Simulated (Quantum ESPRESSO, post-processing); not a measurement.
# VN(001), 4 layers against a metal electrode: a series in the charge of the slab, part 4 of 4

What law, if any, do the results for VN(001), 4 layers against a metal electrode follow against the charge of the slab?

Quantum ESPRESSO 7.5; plane-wave DFT, PBE, GBRV ultrasoft pseudopotentials.

So far. Step 4 (SCF with pw.x, 0 ×10¹³ e/cm²): Inside the slab this potential holds the local part of the pseudopotentials, which can be repulsive at the nuclei; only its value in the vacuum has a meaning of its own. Step 5 (Self-consistent run, 1 ×10¹³ e/cm²): Inside the slab this potential holds the local part of the pseudopotentials, which can be repulsive at the nuclei; only its value in the vacuum has a meaning of its own.

**6. SCF with pw.x, -1.5 ×10¹³ e/cm²**

File m1.esm.in:

```
&control
  prefix = 'm1.esm'
  outdir = './out'
  pseudo_dir = './pseudo'
  calculation = 'scf'
  tprnfor = .true.
/
&system
  ibrav = 0
  nat = 8
  ntyp = 2
  ecutwfc = 40
  ecutrho = 200
  occupations = 'smearing'
  smearing = 'mv'
  degauss = 0.02
  assume_isolated = 'esm'
  esm_bc = 'bc3'
  tot_charge = -0.01273
/
&electrons
  conv_thr = 1e-08
  mixing_beta = 0.25
  electron_maxstep = 160
  mixing_mode = 'local-TF'
  mixing_ndim = 12
  startingpot = 'file'
/
ATOMIC_SPECIES
  V   50.9415  v_pbe_v1.4.uspp.F.UPF
  N   14.0070  n_pbe_v1.2.uspp.F.UPF
CELL_PARAMETERS angstrom
  2.91069973600000 0.00000000000000 0.00000000000000
  0.00000000000000 2.91069973600000 0.00000000000000
  0.00000000000000 0.00000000000000 21.15133123523301
ATOMIC_POSITIONS crystal
  V   0.000000000000 0.000000000000 -0.068774559915
  N   0.500000000000 0.500000000000 -0.081125520315
  V   0.500000000000 0.500000000000 0.017877557185
  N   0.000000000000 0.000000000000 0.022488153285
  V   0.000000000000 0.000000000000 0.123957486985
  N   0.500000000000 0.500000000000 0.119346890885
  V   0.500000000000 0.500000000000 0.210609604085
  N   0.000000000000 0.000000000000 0.222960564485
K_POINTS automatic
  10 10 1 0 0 0
```

Launch:

```bash
cp -r out/m2.esm.save out/m1.esm.save
OMP_NUM_THREADS=1 mpirun -n 4 pw.x -nk 4 -in m1.esm.in > m1.esm.out
```

The log of the run:

```text
[banner, memory and clock lines left out]
Program PWSCF v.7.5 starts
[...]
Message from routine setup:
[...]
number of electrons       =        72.01
     number of Kohn-Sham states=           43
     kinetic-energy cutoff     =      40.0000  Ry
     charge density cutoff     =     200.0000  Ry
[...]
number of k points=    21  Marzari-Vanderbilt smearing, width (Ry)=  0.0200
[...]
Dense  grid:    57931 G-vectors     FFT dimensions: (  25,  25, 180)
[...]
The initial density is read from file :
[...]
negative rho (up, down):  4.113E-03 0.000E+00
     Starting wfcs are   56 randomized atomic wfcs
[...]
negative rho (up, down):  4.448E-03 0.000E+00
[...]
estimated scf accuracy    <       1.89724301 Ry
[...]
negative rho (up, down):  4.712E-03 0.000E+00
[...]
estimated scf accuracy    <       0.02056094 Ry
[...]
negative rho (up, down):  5.124E-03 0.000E+00
[...]
estimated scf accuracy    <       0.01672776 Ry
[...]
negative rho (up, down):  5.772E-03 0.000E+00
[...]
estimated scf accuracy    <       0.01251133 Ry
[...]
negative rho (up, down):  6.416E-03 0.000E+00
[...]
estimated scf accuracy    <       0.00393919 Ry
[...]
negative rho (up, down):  5.867E-03 0.000E+00
[...]
estimated scf accuracy    <       0.01026769 Ry
[...]
negative rho (up, down):  5.415E-03 0.000E+00
[...]
estimated scf accuracy    <       0.00412441 Ry
[...]
negative rho (up, down):  5.648E-03 0.000E+00
[...]
estimated scf accuracy    <       0.00255751 Ry
[...]
negative rho (up, down):  5.332E-03 0.000E+00
[...]
estimated scf accuracy    <       0.00058291 Ry
[...]
negative rho (up, down):  5.326E-03 0.000E+00
[...]
estimated scf accuracy    <       0.00084913 Ry
[...]
negative rho (up, down):  5.155E-03 0.000E+00
[...]
estimated scf accuracy    <       0.00034436 Ry
[...]
negative rho (up, down):  4.844E-03 0.000E+00
[...]
estimated scf accuracy    <       0.00012911 Ry
[...]
negative rho (up, down):  4.701E-03 0.000E+00
[...]
estimated scf accuracy    <       0.00095802 Ry
[...]
negative rho (up, down):  4.560E-03 0.000E+00
[...]
estimated scf accuracy    <       0.00058692 Ry
[...]
negative rho (up, down):  4.558E-03 0.000E+00
[...]
estimated scf accuracy    <       0.00007196 Ry
[...]
negative rho (up, down):  4.432E-03 0.000E+00
[...]
estimated scf accuracy    <       0.00014190 Ry
[...]
negative rho (up, down):  4.341E-03 0.000E+00
[...]
estimated scf accuracy    <       0.00007096 Ry
[...]
negative rho (up, down):  4.253E-03 0.000E+00
[...]
estimated scf accuracy    <       0.00007906 Ry
[...]
negative rho (up, down):  4.212E-03 0.000E+00
[...]
estimated scf accuracy    <       0.00000993 Ry
[...]
negative rho (up, down):  4.232E-03 0.000E+00
[...]
estimated scf accuracy    <       0.00000773 Ry
[...]
negative rho (up, down):  4.238E-03 0.000E+00
[...]
estimated scf accuracy    <       0.00000260 Ry
[...]
negative rho (up, down):  4.227E-03 0.000E+00
[...]
estimated scf accuracy    <       0.00000287 Ry
[...]
negative rho (up, down):  4.185E-03 0.000E+00
[...]
estimated scf accuracy    <       0.00000488 Ry
[...]
negative rho (up, down):  4.130E-03 0.000E+00
[...]
estimated scf accuracy    <       0.00000279 Ry
[...]
negative rho (up, down):  4.128E-03 0.000E+00
[...]
estimated scf accuracy    <       0.00001040 Ry
[...]
negative rho (up, down):  4.125E-03 0.000E+00
[...]
estimated scf accuracy    <       0.00000768 Ry
[...]
negative rho (up, down):  4.130E-03 0.000E+00
[...]
estimated scf accuracy    <       0.00000418 Ry
[...]
negative rho (up, down):  4.135E-03 0.000E+00
[...]
estimated scf accuracy    <       0.00000315 Ry
[...]
negative rho (up, down):  4.148E-03 0.000E+00
[...]
estimated scf accuracy    <       0.00000179 Ry
[...]
negative rho (up, down):  4.141E-03 0.000E+00
[...]
estimated scf accuracy    <       0.00000155 Ry
[...]
negative rho (up, down):  4.142E-03 0.000E+00
[...]
estimated scf accuracy    <       0.00000165 Ry
[...]
negative rho (up, down):  4.134E-03 0.000E+00
[...]
estimated scf accuracy    <       0.00000164 Ry
[...]
negative rho (up, down):  4.107E-03 0.000E+00
[...]
estimated scf accuracy    <       0.00000254 Ry
[...]
negative rho (up, down):  4.103E-03 0.000E+00
[...]
estimated scf accuracy    <       0.00000226 Ry
[...]
negative rho (up, down):  4.105E-03 0.000E+00
[...]
estimated scf accuracy    <       0.00000160 Ry
[...]
negative rho (up, down):  4.118E-03 0.000E+00
[...]
estimated scf accuracy    <       0.00000072 Ry
[...]
negative rho (up, down):  4.115E-03 0.000E+00
[...]
estimated scf accuracy    <       0.00000220 Ry
[...]
negative rho (up, down):  4.114E-03 0.000E+00
[...]
estimated scf accuracy    <       0.00000033 Ry
[...]
negative rho (up, down):  4.092E-03 0.000E+00
[...]
estimated scf accuracy    <       0.00000006 Ry
[...]
negative rho (up, down):  4.088E-03 0.000E+00
[...]
estimated scf accuracy    <       0.00000004 Ry
[...]
negative rho (up, down):  4.089E-03 0.000E+00
[...]
estimated scf accuracy    <       0.00000002 Ry
[...]
negative rho (up, down):  4.091E-03 0.000E+00
[...]
estimated scf accuracy    <       0.00000007 Ry
[...]
negative rho (up, down):  4.090E-03 0.000E+00
[...]
the Fermi energy is    -2.5793 ev
!    total energy              =    -661.39375076 Ry
     estimated scf accuracy    <          7.4E-09 Ry
     smearing contrib. (-TS)   =       0.00020919 Ry
     internal energy E=F+TS    =    -661.39395995 Ry
[...]
one-electron contribution =  -63186.67688467 Ry
     hartree contribution      =   31582.65830716 Ry
     xc contribution           =    -100.14620876 Ry
     ewald contribution        =   31042.77082632 Ry
     convergence has been achieved in  43 iterations
     negative rho (up, down):  4.090E-03 0.000E+00
[...]
Total force =     0.003101     Total SCF correction =     0.000256
[...]
```

The job ended after 2.8 min (4 MPI ranks of Arm Neoverse V1, shared host; peak memory 0.56 GiB; 11 min of CPU time).

Numbers from this step:

| Item | Value |
| --- | --- |
| Fermi energy | -2.579 eV |
| vacuum line at the lower end of the cell, over the Fermi level | 3.827 eV |
| slope of the potential above | -0.2717 eV/Å |
| vacuum line at the upper end of the cell, over the Fermi level | 2.579 eV |

Inside the slab this potential holds the local part of the pseudopotentials, which can be repulsive at the nuclei; only its value in the vacuum has a meaning of its own.

**7. SCF with pw.x, -3 ×10¹³ e/cm²**

m0.esm.in is the input of step 6 with these lines changed:

```diff
@@ -1,3 +1,3 @@
 &control
-  prefix = 'm1.esm'
+  prefix = 'm0.esm'
   outdir = './out'
@@ -18,3 +18,3 @@
   esm_bc = 'bc3'
-  tot_charge = -0.01273
+  tot_charge = -0.02546
 /
```

Launch:

```bash
cp -r out/m1.esm.save out/m0.esm.save
OMP_NUM_THREADS=1 mpirun -n 4 pw.x -nk 4 -in m0.esm.in > m0.esm.out
```

The log of the run:

```text
[banner, memory and clock lines left out]
Program PWSCF v.7.5 starts
[...]
Message from routine setup:
[...]
number of electrons       =        72.03
     number of Kohn-Sham states=           43
     kinetic-energy cutoff     =      40.0000  Ry
     charge density cutoff     =     200.0000  Ry
[...]
number of k points=    21  Marzari-Vanderbilt smearing, width (Ry)=  0.0200
[...]
Dense  grid:    57931 G-vectors     FFT dimensions: (  25,  25, 180)
[...]
The initial density is read from file :
[...]
negative rho (up, down):  4.091E-03 0.000E+00
     Starting wfcs are   56 randomized atomic wfcs
[...]
negative rho (up, down):  4.431E-03 0.000E+00
[...]
estimated scf accuracy    <       1.90413411 Ry
[...]
negative rho (up, down):  4.699E-03 0.000E+00
[...]
estimated scf accuracy    <       0.02064017 Ry
[...]
negative rho (up, down):  5.102E-03 0.000E+00
[...]
estimated scf accuracy    <       0.01557037 Ry
[...]
negative rho (up, down):  5.701E-03 0.000E+00
[...]
estimated scf accuracy    <       0.01137402 Ry
[...]
negative rho (up, down):  6.185E-03 0.000E+00
[...]
estimated scf accuracy    <       0.00330965 Ry
[...]
negative rho (up, down):  5.538E-03 0.000E+00
[...]
estimated scf accuracy    <       0.00790836 Ry
[...]
negative rho (up, down):  5.255E-03 0.000E+00
[...]
estimated scf accuracy    <       0.00206346 Ry
[...]
negative rho (up, down):  5.408E-03 0.000E+00
[...]
estimated scf accuracy    <       0.00323023 Ry
[...]
negative rho (up, down):  5.206E-03 0.000E+00
[...]
estimated scf accuracy    <       0.00121048 Ry
[...]
negative rho (up, down):  5.057E-03 0.000E+00
[...]
estimated scf accuracy    <       0.00039469 Ry
[...]
negative rho (up, down):  5.060E-03 0.000E+00
[...]
estimated scf accuracy    <       0.00040681 Ry
[...]
negative rho (up, down):  5.045E-03 0.000E+00
[...]
estimated scf accuracy    <       0.00041678 Ry
[...]
negative rho (up, down):  4.584E-03 0.000E+00
[...]
estimated scf accuracy    <       0.00031555 Ry
[...]
negative rho (up, down):  4.530E-03 0.000E+00
[...]
estimated scf accuracy    <       0.00006322 Ry
[...]
negative rho (up, down):  4.576E-03 0.000E+00
[...]
estimated scf accuracy    <       0.00010104 Ry
[...]
negative rho (up, down):  4.333E-03 0.000E+00
[...]
estimated scf accuracy    <       0.00010690 Ry
[...]
negative rho (up, down):  4.175E-03 0.000E+00
[...]
estimated scf accuracy    <       0.00008841 Ry
[...]
negative rho (up, down):  4.241E-03 0.000E+00
[...]
estimated scf accuracy    <       0.00000489 Ry
[...]
negative rho (up, down):  4.244E-03 0.000E+00
[...]
estimated scf accuracy    <       0.00000517 Ry
[...]
negative rho (up, down):  4.197E-03 0.000E+00
[...]
estimated scf accuracy    <       0.00000513 Ry
[...]
negative rho (up, down):  4.115E-03 0.000E+00
[...]
estimated scf accuracy    <       0.00000932 Ry
[...]
negative rho (up, down):  4.090E-03 0.000E+00
[...]
estimated scf accuracy    <       0.00004025 Ry
[...]
negative rho (up, down):  4.102E-03 0.000E+00
[...]
estimated scf accuracy    <       0.00006471 Ry
[...]
negative rho (up, down):  4.098E-03 0.000E+00
[...]
estimated scf accuracy    <       0.00005673 Ry
[...]
negative rho (up, down):  4.111E-03 0.000E+00
[...]
estimated scf accuracy    <       0.00005938 Ry
[...]
negative rho (up, down):  4.113E-03 0.000E+00
[...]
estimated scf accuracy    <       0.00003589 Ry
[...]
negative rho (up, down):  4.172E-03 0.000E+00
[...]
estimated scf accuracy    <       0.00003402 Ry
[...]
negative rho (up, down):  4.185E-03 0.000E+00
[...]
estimated scf accuracy    <       0.00000320 Ry
[...]
negative rho (up, down):  4.104E-03 0.000E+00
[...]
estimated scf accuracy    <       0.00000291 Ry
[...]
negative rho (up, down):  4.066E-03 0.000E+00
[...]
estimated scf accuracy    <       0.00000141 Ry
[...]
negative rho (up, down):  4.059E-03 0.000E+00
[...]
estimated scf accuracy    <       0.00000014 Ry
[...]
negative rho (up, down):  4.064E-03 0.000E+00
[...]
estimated scf accuracy    <       0.00000124 Ry
[...]
negative rho (up, down):  4.067E-03 0.000E+00
[...]
estimated scf accuracy    <       0.00000007 Ry
[...]
negative rho (up, down):  4.066E-03 0.000E+00
[...]
estimated scf accuracy    <       0.00000004 Ry
[...]
negative rho (up, down):  4.065E-03 0.000E+00
[...]
estimated scf accuracy    <       0.00000002 Ry
[...]
negative rho (up, down):  4.060E-03 0.000E+00
[...]
estimated scf accuracy    <       0.00000006 Ry
[...]
negative rho (up, down):  4.059E-03 0.000E+00
[...]
estimated scf accuracy    <       0.00000002 Ry
[...]
negative rho (up, down):  4.059E-03 0.000E+00
[...]
estimated scf accuracy    <       0.00000001 Ry
[...]
negative rho (up, down):  4.060E-03 0.000E+00
[...]
estimated scf accuracy    <       0.00000001 Ry
[...]
negative rho (up, down):  4.058E-03 0.000E+00
[...]
the Fermi energy is    -1.3671 ev
!    total energy              =    -661.39592955 Ry
     estimated scf accuracy    <          8.8E-09 Ry
     smearing contrib. (-TS)   =       0.00027972 Ry
     internal energy E=F+TS    =    -661.39620927 Ry
[...]
one-electron contribution =  -63193.08368364 Ry
     hartree contribution      =   31589.06885818 Ry
     xc contribution           =    -100.15221012 Ry
     ewald contribution        =   31042.77082632 Ry
     convergence has been achieved in  40 iterations
     negative rho (up, down):  4.058E-03 0.000E+00
[...]
Total force =     0.005066     Total SCF correction =     0.000226
[...]
```

It took 2.7 min on 4 MPI ranks; peak memory 0.56 GiB; 11 min of CPU time.

Read from the output:

- Fermi energy: -1.367 eV
- vacuum line at the lower end of the cell, over the Fermi level: 3.828 eV
- slope of the potential above: -0.5433 eV/Å
- vacuum line at the upper end of the cell, over the Fermi level: 1.367 eV

Inside the slab this potential holds the local part of the pseudopotentials, which can be repulsive at the nuclei; only its value in the vacuum has a meaning of its own.

**8. The series side by side**

The series in one table:

```
the charge of the slab (positive: electrons removed)  electrode's level over the Fermi level (eV)  far face's level over the Fermi level (eV)  field in the gap (eV/Å)
                                      -3 ×10¹³ e/cm²                                        1.367                                       3.828                  -0.5433
                                    -1.5 ×10¹³ e/cm²                                        2.579                                       3.827                  -0.2717
                                       0 ×10¹³ e/cm²                                        3.822                                       3.824                0.0001315
                                       1 ×10¹³ e/cm²                                        4.664                                       3.822                   0.1815
                                       2 ×10¹³ e/cm²                                        5.513                                       3.819                   0.3626
                                       3 ×10¹³ e/cm²                                         6.37                                       3.817                    0.544
                                     4.5 ×10¹³ e/cm²                                        7.665                                       3.819                    0.816
                                       6 ×10¹³ e/cm²                                        8.973                                       3.813                    1.088
                                       7 ×10¹³ e/cm²                                         9.85                                       3.813                    1.269
                                       8 ×10¹³ e/cm²                                        10.73                                       3.811                    1.451
```

**9. By hand**

Last interval: C = Δσ/ΔV = 0.00100 e/Å² / 0.881 V × 1602 = 1.82 µF/cm².

**10. Results**

```yaml
mean_capacitance_at_positive_charge: 1.86 μF/cm²
effective_gap_eps_0_c: 4.76 Å
top_atoms_to_electrode: 5.86 Å
```

**Reading.** The series holds 10 members; mean capacitance at positive charge: 1.86 μF/cm²; effective gap ε₀/C: 4.76 Å; top atoms to electrode: 5.86 Å (PBE, GBRV ultrasoft). Interval by interval C lies between 1.82 and 1.99 µF/cm². The far face's level moves by 0.02 eV over the series: the slab screens like a metal, and averaged over the positive charges the image plane lies 1.10 Å above the top atoms. Vacuum fills the gap; ions don't answer the charge; added electrons can spill towards the electrode at the most negative charges.

[Logs are printed without paths, hosts, clocks, repeated set-up lines and the standing remarks that a program may print on its own settings, such as how far it seeks lower states.]

[Hosts, paths, dates, database ids (printed as entryN), source tags and the programs' standing remarks are cut or masked in the printed files.]

[Maps of the electrostatic potential energy from the unnamed code leave out the sawtooth potential of an applied field or a dipole correction, so their vacuum need not be flat; planar profiles and work functions include it.]
